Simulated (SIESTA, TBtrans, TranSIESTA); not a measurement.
# Green-function transport: 3 layers of Mo in Ta(110), on the host's in-plane sites (relaxed at zero bias, lead layers held), part 3 of 4

Aim: the current through 3 layers of Mo in Ta(110), on the host's in-plane sites (relaxed at zero bias, lead layers held) as the bias grows, with the potential solved under bias. The current runs along the third cell vector; the first and last atoms are layers of the leads.

SIESTA 5.4.2, TranSIESTA 5.4.2 and TBtrans 5.4.2; PBE, numerical atomic orbitals (DZP), PseudoDojo norm-conserving files converted to PSML; Green functions with half-infinite leads (the session's first sound run).

So far, transmission at the Fermi level: step 5 (transmission at zero bias) 0.944. Also open channels of the lead: step 5 1.80.

### Step 6. The open system under bias, bias 0.1 V

This step: PBE, numerical atomic orbitals (DZP), PseudoDojo norm-conserving files converted to PSML; open system by non-equilibrium Green functions (TranSIESTA 5.4.2).

The lower lead's level is set to +0.05 eV and the upper one's to -0.05 eV. The run starts from the density of the voltage before, since a large jump in bias often fails to converge.

Contents of DEV.fdf:

```
SystemLabel DEV
NumberOfAtoms 16
NumberOfSpecies 2
%block ChemicalSpeciesLabel
  1 73 Ta
  2 42 Mo
%endblock ChemicalSpeciesLabel
LatticeConstant 1.0 Ang
%block LatticeVectors
  3.320000 0.000000 0.000000
  1.660000 2.347595 0.000000
  0.000000 0.000000 36.591562
%endblock LatticeVectors
AtomicCoordinatesFormat Ang
%block AtomicCoordinatesAndAtomicSpecies
  0.000000 0.000000 1.173797 1
  1.660000 0.000000 3.521392 1
  0.000000 0.000000 5.868986 1
  1.660000 0.000000 8.216581 1
  -0.000000 0.000000 10.518606 1
  1.660000 -0.000000 12.830278 1
  0.000000 -0.000000 15.010867 2
  1.660000 -0.000000 17.122119 2
  -0.000000 -0.000000 19.230545 2
  1.660000 0.000000 21.413085 1
  0.000000 -0.000000 23.727974 1
  1.660000 -0.000000 26.046384 1
  0.000000 0.000000 28.374981 1
  1.660000 0.000000 30.722575 1
  0.000000 0.000000 33.070170 1
  1.660000 0.000000 35.417764 1
%endblock AtomicCoordinatesAndAtomicSpecies
XC.Functional GGA
XC.Authors PBE
PAO.BasisSize DZP
PAO.EnergyShift 0.01 Ry
PAO.SplitNorm 0.15
Mesh.Cutoff 300 Ry
ElectronicTemperature 300 K
Spin non-polarized
MaxSCFIterations 120
SCF.MustConverge true
SCF.DM.Tolerance 0.002
SCF.H.Tolerance 0.03 eV
TS.SCF.DM.Tolerance 0.0001
TS.SCF.H.Tolerance 3.675e-04 Ry
SCF.Mixer.Method Pulay
SCF.Mixer.Weight 0.05
SCF.Mixer.History 4
WriteMullikenPop 1
%block kgrid.MonkhorstPack
  8 0 0 0.0
  0 10 0 0.0
  0 0 2 0.0
%endblock kgrid.MonkhorstPack
%block TS.Elecs
  Left
  Right
%endblock TS.Elecs
%block TS.Elec.Left
  HS ELEC.TSHS
  DM-init bulk
  chemical-potential Left
  semi-inf-direction -A3
  electrode-position 1
  bulk true
  Eta 0.0001 eV
  Out-of-core true
  tbt.Out-of-core false
%endblock TS.Elec.Left
%block TS.Elec.Right
  HS ELEC.TSHS
  DM-init bulk
  chemical-potential Right
  semi-inf-direction +A3
  electrode-position end -1
  bulk true
  Eta 0.0001 eV
  Out-of-core true
  tbt.Out-of-core false
%endblock TS.Elec.Right
%block TS.ChemPots
  Left
  Right
%endblock TS.ChemPots
%block TS.ChemPot.Left
  mu V/2
  contour.eq
    begin
      C-Left
      T-Left
    end
%endblock TS.ChemPot.Left
%block TS.Contour.C-Left
  part circle
  from -90.0 eV + V/2 to -10 kT + V/2
  points 40
  method g-legendre
%endblock TS.Contour.C-Left
%block TS.Contour.T-Left
  part tail
  from prev to inf
  points 10
  method g-fermi
%endblock TS.Contour.T-Left
%block TS.ChemPot.Right
  mu -V/2
  contour.eq
    begin
      C-Right
      T-Right
    end
%endblock TS.ChemPot.Right
%block TS.Contour.C-Right
  part circle
  from -90.0 eV - V/2 to -10 kT - V/2
  points 40
  method g-legendre
%endblock TS.Contour.C-Right
%block TS.Contour.T-Right
  part tail
  from prev to inf
  points 10
  method g-fermi
%endblock TS.Contour.T-Right
TS.Elecs.Neglect.Principal true
TS.Contours.Eq.Pole 2.5 eV
%block TS.Contours.nEq
  neq
%endblock TS.Contours.nEq
%block TS.Contour.nEq.neq
  part line
  from -|V|/2 - 5 kT to |V|/2 + 5 kT
  delta 0.02 eV
  method mid-rule
%endblock TS.Contour.nEq.neq
Diag.ParallelOverK true
SaveElectrostaticPotential true
DM.UseSaveDM true
SolutionMethod transiesta
TS.Voltage 0.1 eV
TS.SCF.dQ.Converge false
TS.Contours.nEq.Eta 0.005 eV
```

Started as:

```console
> OMP_NUM_THREADS=1 mpirun -n 4 siesta DEV.fdf > main.scf0.1.out
```

What it wrote:

```text
[set-up: chosen lines alone; mixer, timer, moment and ruler lines and repeats of a warning are left out throughout]
                           *  WELCOME TO SIESTA  *
reinit: Reading from file DEV.fdf
reinit: System Label: DEV
Semicore shell(s) with  8 electrons included in the valence for Ta
Semicore shell(s) with  8 electrons included in the valence for Mo
# WARNING: This information might be incomplete!
siesta: System type = bulk
initatomlists: Number of atoms, orbitals, and projectors:     16   304   470
redata: Spin configuration                          = none
redata: Mesh Cutoff                                 =   300.0000 Ry
redata: Max. number of SCF Iter                     =      120
Total number of electrons:   211.000000
siesta: k-grid: Number of k-points = 93
Electrode: Left has very few k-points in the semi-infinite direction, at least 20 is recommended.
ts: Voltage                                         =    0.1000 Volts
ts: Electronic temperature                          =  300.000000 K
ts: Solution method                                 =    BTD
ts:           >> Electrodes <<
ts: >> Left
ts:   Semi-infinite direction for electrode         = negative wrt. E3
ts:   Chemical shift                                =    0.050000 eV
ts:   Electronic temperature                        =  300.000000 K
ts:   Bulk H, S in electrode region                 =    T
ts: >> Right
ts:   Semi-infinite direction for electrode         = positive wrt. E3
ts:   Chemical shift                                =   -0.050000 eV
ts:   Electronic temperature                        =  300.000000 K
ts:   Bulk H, S in electrode region                 =    T
ts:            >> Residual contour <<
ts:    Number of poles                              =   16
ts:    Number of poles                              =   16
ts:          >> Equilibrium contour <<
ts:         >> non-Equilibrium contour <<
 Left principal cell is perfect!
 Right principal cell is perfect!
Attempting to read DM, EDM from TSDE file... Succeeded...
                     *  WELCOME TO TRANSIESTA  *
InitMesh: MESH = 30 x 30 x 384 = 345600
InitMesh: Mesh cutoff (required, used) =   300.000   304.371 Ry
[...]
transiesta: Charge distribution, target =    211.00000
Total charge                  [Q]  :    211.00073
Device                        [D]  :    106.08157
Left                          [E1] :    50.85177
Left                 / device [C1] :     0.98350
Right                         [E2] :    50.85177
Right                / device [C2] :     1.08388
Other                         [O]  :      1.14823
Excess charge                [dQ]  :  7.25068E-04
ts-q:         D        E1        C1        E2        C2         dQ
ts-q:   106.038    50.852     1.012    50.852     1.020 -0.782E-01
[...]
iscf     Eharris(eV)        E_KS(eV)     FreeEng(eV)     dDmax    Ef(eV) dHmax(eV)
ts-scf:    1   -33460.556572   -33463.438224   -33463.438224  0.024942 -4.466907 10.514599
ts-q:   107.647    50.852    -1.764    50.852     1.294 -0.971E+00
ts-scf:    2   -31881.403091   -32939.003124   -32939.003124  0.737582 -4.466907224.276521
ts-q:   106.784    50.852     1.104    50.852     1.238  0.978E+00
ts-scf:    3   -33496.561421   -33473.849509   -33473.849509  0.748147 -4.466907 28.510016
ts-q:   106.093    50.852     1.029    50.852     1.162  0.136E+00
ts-scf:    4   -33458.792233   -33468.681311   -33468.681311  0.108705 -4.466907  7.993490
ts-q:   106.121    50.852     1.007    50.852     1.119  0.990E-01
ts-scf:    5   -33465.346627   -33467.234219   -33467.234219  0.028089 -4.466907  2.231056
ts-q:   106.096    50.852     0.984    50.852     1.064 -0.386E-02
ts-scf:    6   -33462.091594   -33464.758579   -33464.758579  0.021197 -4.466907  1.381550
ts-q:   106.060    50.852     0.894    50.852     1.128 -0.666E-01
ts-scf:    7   -33457.309971   -33462.063653   -33462.063653  0.040768 -4.466907 13.578093
ts-q:   106.032    50.852     0.963    50.852     1.093 -0.605E-01
ts-scf:    8   -33465.515612   -33464.651216   -33464.651216  0.031072 -4.466907  2.606528
ts-q:   106.078    50.852     0.982    50.852     1.085 -0.251E-02
ts-scf:    9   -33465.911260   -33465.276782   -33465.276782  0.008488 -4.466907  0.506447
ts-q:   106.108    50.852     0.981    50.852     1.108  0.490E-01
ts-scf:   10   -33466.775282   -33466.030910   -33466.030910  0.009549 -4.466907  1.917246
ts-q:   106.093    50.852     0.971    50.852     1.065 -0.186E-01
ts-scf:   11   -33462.399222   -33464.298628   -33464.298628  0.018230 -4.466907  3.083783
ts-q:   106.081    50.852     0.976    50.852     1.086 -0.465E-02
ts-scf:   12   -33465.881560   -33465.123762   -33465.123762  0.008980 -4.466907  0.536567
ts-q:   106.075    50.852     0.977    50.852     1.088 -0.824E-02
[... 42 further cycles ...]
ts-scf:   55   -33465.249369   -33465.273608   -33465.273608  0.000225 -4.466907  0.037810
ts-q:   106.081    50.852     0.980    50.852     1.087 -0.295E-03
ts-scf:   56   -33465.224316   -33465.249562   -33465.249562  0.000277 -4.466907  0.026159
ts-q:   106.082    50.852     0.980    50.852     1.087  0.263E-03
ts-scf:   57   -33465.279782   -33465.264436   -33465.264436  0.000120 -4.466907  0.024852
ts-q:   106.085    50.852     0.981    50.852     1.087  0.426E-02
ts-scf:   58   -33465.344134   -33465.302834   -33465.302834  0.000594 -4.466907  0.221146
ts-q:   106.082    50.852     0.980    50.852     1.087  0.949E-03
ts-scf:   59   -33465.234818   -33465.270331   -33465.270331  0.000554 -4.466907  0.013739
ts-q:   106.082    50.852     0.980    50.852     1.087  0.748E-03
ts-scf:   60   -33465.265720   -33465.268111   -33465.268111  0.000083 -4.466907  0.018449
ts-q:   106.082    50.852     0.980    50.852     1.086 -0.166E-03
ts-scf:   61   -33465.228437   -33465.248690   -33465.248690  0.000242 -4.466907  0.033268
ts-q:   106.081    50.852     0.980    50.852     1.087 -0.171E-03
ts-scf:   62   -33465.284268   -33465.266515   -33465.266515  0.000178 -4.466907  0.089832
ts-q:   106.082    50.852     0.980    50.852     1.087  0.716E-03
ts-scf:   63   -33465.268592   -33465.267178   -33465.267178  0.000095 -4.466907  0.005326
ts-q:   106.082    50.852     0.980    50.852     1.087  0.306E-03
ts-scf:   64   -33465.254586   -33465.261060   -33465.261060  0.000053 -4.466907  0.012148
ts-q:   106.082    50.852     0.980    50.852     1.087  0.501E-03
ts-scf:   65   -33465.267961   -33465.264426   -33465.264426  0.000051 -4.466907  0.007348
ts-q:   106.082    50.852     0.980    50.852     1.087  0.659E-03
ts-scf:   66   -33465.269291   -33465.266791   -33465.266791  0.000033 -4.466907  0.001790
SCF Convergence by DM+H criterion
max |DM_out - DM_in|         :     0.0000334394
max |H_out - H_in|      (eV) :     0.0017902910
     Q(TS) - Q(dev)          :     0.0006585720
SCF cycle converged after 66 iterations
[...]
siesta: E_KS(eV) =           -28754.1042
[...]
Max    4.224339    constrained
[...]
Max    4.224339    constrained
[...]
transiesta: Charge distribution, target =    211.00000
Total charge                  [Q]  :    211.00066
Device                        [D]  :    106.08195
Left                          [E1] :    50.85177
Left                 / device [C1] :     0.98005
Right                         [E2] :    50.85177
Right                / device [C2] :     1.08688
Other                         [O]  :      1.14823
Excess charge                [dQ]  :  6.58572E-04
[...]
siesta: Final energy (eV):
siesta:  Band Struct. =   -6495.938006
siesta:       Kinetic =    7847.967574
siesta:       Hartree =    4505.710476
siesta:         Edftu =       0.000000
siesta:       Eso     =       0.000000
siesta:    Ext. field =       0.000000
siesta:         Exch. =   -5641.472673
siesta:         Corr. =    -426.250091
siesta:     Bulk bias =       0.000000
siesta:   Exch.-corr. =   -6067.722764
siesta:  Ion-electron =  -18886.996018
siesta:       Ion-ion =  -16153.063493
siesta:       Ekinion =       0.000000
siesta: D3 dispersion =       0.000000
siesta:         Total =  -28754.104225
ts:         E-dN  =      -0.293187
ts:     Band Stru =   -3270.466166
ts:       Kinetic =    4141.726924
ts:      Ion-elec =  -19891.917934
ts:         Total =  -33465.266791
siesta:         Fermi =      -4.466907
siesta: Atomic forces (eV/Ang):
siesta:      1    0.000000    0.000000   -0.032869
siesta:      2    0.000000    0.000000   -0.003306
siesta:      3    0.000416    0.000090   -0.226094
siesta:      4    0.003071    0.005379    3.952661
siesta:      5    0.003190    0.000736   -4.224339
siesta:      6   -0.002127   -0.004047    0.027008
siesta:      7   -0.000276    0.003672    0.039672
siesta:      8   -0.000056    0.000006   -0.056343
siesta:      9    0.000073   -0.002165    0.013147
siesta:     10    0.001359    0.001757    0.006832
siesta:     11    0.001265    0.000634    0.018975
siesta:     12   -0.005291   -0.002952    2.089500
siesta:     13   -0.001771   -0.003007   -1.778179
siesta:     14    0.000136   -0.000076    0.171183
siesta:     15    0.000000   -0.000000    0.000198
siesta:     16   -0.000000    0.000000   -0.034283
siesta: ----------------------------------------
siesta:    Tot   -0.000011    0.000027   -0.036237
[...]
WARNING: BASIS_ENTHALPY and BASIS_HARRIS_ENTHALPY files are deprecated. They will be removed in future releases.
[...]
Mulliken Atomic Populations:
Atom #   charge [q] valence [e]  Species
     1     0.000000   13.000000  Ta
     2    -0.000000   13.000000  Ta
     3     0.005066   12.994934  Ta
     4     0.079024   12.920976  Ta
     5    -0.084507   13.084507  Ta
     6     0.208142   12.791858  Ta
     7    -0.197707   14.197707  Mo
     8    -0.019454   14.019454  Mo
     9    -0.197407   14.197407  Mo
    10     0.210732   12.789268  Ta
    11    -0.008147   13.008147  Ta
    12    -0.027073   13.027073  Ta
    13     0.028291   12.971709  Ta
    14     0.002383   12.997617  Ta
    15     0.000000   13.000000  Ta
    16    -0.000000   13.000000  Ta
--------------------
 Total    -0.000659
[...]
Job completed
Job completed
```

Wall time 14 min (4 MPI ranks of Arm Neoverse V2, shared host); peak memory 0.98 GiB.

Numbers from this step:

```
excess charge of the open region : 6.59e-4 e
```

Electrostatic, planar mean. The potential energy less that at 0 V, bias 0.1 V by z:

```csv
z (Å),"potential energy less that at 0 V, bias 0.1 V (eV)"
0,0.0500
2,0.0506
4,0.0513
6,0.0519
8,0.0525
10,0.0365
12,0.0204
14,0.00822
16,0.00509
18,-0.00399
20,-0.0104
22,-0.0190
24,-0.0325
26,-0.0340
28,-0.0515
30,-0.0522
32,-0.0516
34,-0.0510
36,-0.0504
```

The open region is not held to a fixed charge; it ends 6.6e-4 electron over neutrality, which is small. Over a third of the bias falls in the electrode layers or within 2 Å of them; a longer scattering region was not tried.

### Step 7. Transmission and current under bias, bias 0.1 V

This step: PBE, numerical atomic orbitals (DZP), PseudoDojo norm-conserving files converted to PSML; open system by non-equilibrium Green functions (TBtrans 5.4.2).

The transmission is formed anew from the Hamiltonian under bias, and the current is its integral weighted by the difference of the leads' Fermi functions.

Contents of TBT.fdf:

```
TS.Voltage 0.1 eV
%block TBT.k
  16 0 0 0.0
  0 18 0 0.0
  0 0 1 0.0
%endblock TBT.k
%block TBT.Contour.line
  from -1.02 eV to 1.02 eV
  delta 0.04 eV
  method mid-rule
%endblock TBT.Contour.line
TBT.T.Bulk true
TBT.DOS.Gf true
TBT.T.Eig 0
TBT.Elecs.Eta 0.0001 eV
%include DEV.fdf
```

Started as:

```console
> OMP_NUM_THREADS=1 mpirun -n 4 tbtrans TBT.fdf > main.tbt0.1.out
```

What it wrote:

```text
[set-up: chosen lines alone; mixer, timer, moment and ruler lines and repeats of a warning are left out throughout]
                           *  WELCOME TO TBtrans  *
reinit: Reading from file TBT.fdf
reinit: System Label: DEV
tbt: Number of transport k-points = 146
tbt: Electronic temperature (reference)             =  300.0000 K
tbt: Voltage                                        =    0.1000 Volts
tbt:           >> Electrodes <<
tbt: >> Left
tbt:   Chemical shift                               =    0.050000 eV
tbt:   Electronic temperature                       =  300.000000 K
tbt:   Electrode self-energy imaginary Eta          =  0.1000E-03 eV
tbt: >> Right
tbt:   Chemical shift                               =   -0.050000 eV
tbt:   Electronic temperature                       =  300.000000 K
tbt:   Electrode self-energy imaginary Eta          =  0.1000E-03 eV
ts:              >> TBtrans contour <<
 Left principal cell is perfect!
 Right principal cell is perfect!
Region (8): [A]-device
  [ 5 -- 12 ]
  [ 1 -- 4 ]
  [ 5 -- 8 ]
  [ 13 -- 16 ]
  [ 9 -- 12 ]
Region (3): [TRI] device region
tbt: [memory] sum of electrode and sparse: 11.527 MB
tbt: Estimated file size of DEV.TBT.nc: 8.730 MB
[...]
Currents (ensure entire Fermi function window):
Left -> Right, V [V] / I [A]: 0.100000     V / 0.360224E-05 A
Left -> Right, V [V] / P [W]: 0.100000     V / -.184021E-06 W
```

Wall time 92 s (4 MPI ranks); peak memory 0.21 GiB.

Numbers from this step:

- transmission at the Fermi level: 0.9301
- current: 7.20e-6 A, both spins

One spin; bias 0.1 V. Table of transmission by energy, zero at the mean Fermi level:

```csv
energy (eV),transmission
-1.000,0.687
-0.920,0.690
-0.880,0.712
-0.800,0.690
-0.720,0.749
-0.640,0.778
-0.600,0.780
-0.520,0.747
-0.440,0.821
-0.360,0.874
-0.320,0.894
-0.240,0.984
-0.160,0.965
-0.120,0.957
-0.040,0.948
0.000,0.930
0.040,0.917
0.120,0.873
0.160,0.863
0.240,0.820
0.320,0.775
0.360,0.742
0.440,0.694
0.520,0.644
0.600,0.551
0.640,0.519
0.720,0.473
0.800,0.426
0.880,0.395
0.920,0.394
1.000,0.388
```

The current is 7.20 μA for both spins, so I/V is 0.930 G0. TBtrans prints one spin, half of that. By hand: Landauer's sum over the window from -0.05 to 0.05 eV: T at five even points is 0.949, 0.941, 0.930, 0.922, 0.914, Simpson's rule gives a mean of 0.931, and I ≈ 77.48 µS × 0.931 × 0.1 V = 7.22 μA, with sharp Fermi edges.

### Step 8. The open system under bias, bias 0.2 V

This step: PBE, numerical atomic orbitals (DZP), PseudoDojo norm-conserving files converted to PSML; open system by non-equilibrium Green functions (TranSIESTA 5.4.2).

The bias moves on to 0.2 V from the last converged density.

DEV.fdf: that of step 6 with these lines changed.

```diff
@@ -140,3 +140,3 @@
 SolutionMethod transiesta
-TS.Voltage 0.1 eV
+TS.Voltage 0.2 eV
 TS.SCF.dQ.Converge false
```

Started as:

```console
> OMP_NUM_THREADS=1 mpirun -n 4 siesta DEV.fdf > main.scf0.2.out
```

What it wrote:

```text
[...]
initatomlists: Number of atoms, orbitals, and projectors:     16   304   470
siesta: k-grid: Number of k-points = 93
ts: Voltage                                         =    0.2000 Volts
Attempting to read DM, EDM from TSDE file... Succeeded...
InitMesh: MESH = 30 x 30 x 384 = 345600
[...]
iscf     Eharris(eV)        E_KS(eV)     FreeEng(eV)     dDmax    Ef(eV) dHmax(eV)
[...]
ts-scf:   47   -33465.216057   -33465.232063   -33465.232063  0.000182 -4.466907  0.049040
ts-q:   106.083    50.852     0.976    50.852     1.090  0.552E-03
[...]
ts-scf:   49   -33465.252707   -33465.248101   -33465.248101  0.000052 -4.466907  0.011642
ts-q:   106.083    50.852     0.976    50.852     1.090  0.617E-03
ts-scf:   50   -33465.240526   -33465.244412   -33465.244412  0.000041 -4.466907  0.004624
[...]
SCF Convergence by DM+H criterion
max |DM_out - DM_in|         :     0.0000411257
max |H_out - H_in|      (eV) :     0.0046243649
     Q(TS) - Q(dev)          :     0.0006171141
SCF cycle converged after 50 iterations
Total charge                  [Q]  :    211.00062
Excess charge                [dQ]  :  6.17114E-04
siesta:         Total =  -28754.081845
siesta:         Fermi =      -4.466907
Job completed
```

Run time: 11 min. Hardware: 4 MPI ranks; peak memory 0.98 GiB.

Electrostatic, planar mean. Potential energy less that at 0 V, bias 0.2 V against z:

```csv
z (Å),"potential energy less that at 0 V, bias 0.2 V (eV)"
0,0.100
2,0.101
4,0.102
6,0.103
8,0.104
10,0.0728
12,0.0438
14,0.0212
16,0.0181
18,0.00117
20,-0.0153
22,-0.0355
24,-0.0640
26,-0.0680
28,-0.104
30,-0.104
32,-0.103
34,-0.102
36,-0.101
```

The open region is not held to a fixed charge; it ends 6.2e-4 electron over neutrality, which is small. Over a third of the bias falls in the electrode layers or within 2 Å of them; a longer scattering region was not tried.

[end of part 3 of 4]

[Logs are printed without paths, hosts, clocks, repeated set-up lines and the standing remarks that a program may print on its own settings, such as how far it seeks lower states.]

[Hosts, paths, dates, database ids (printed as entryN), source tags and the programs' standing remarks are cut or masked in the printed files.]

[The hand estimate by Mott's formula is printed only where it lies within 25 % of the full integral.]
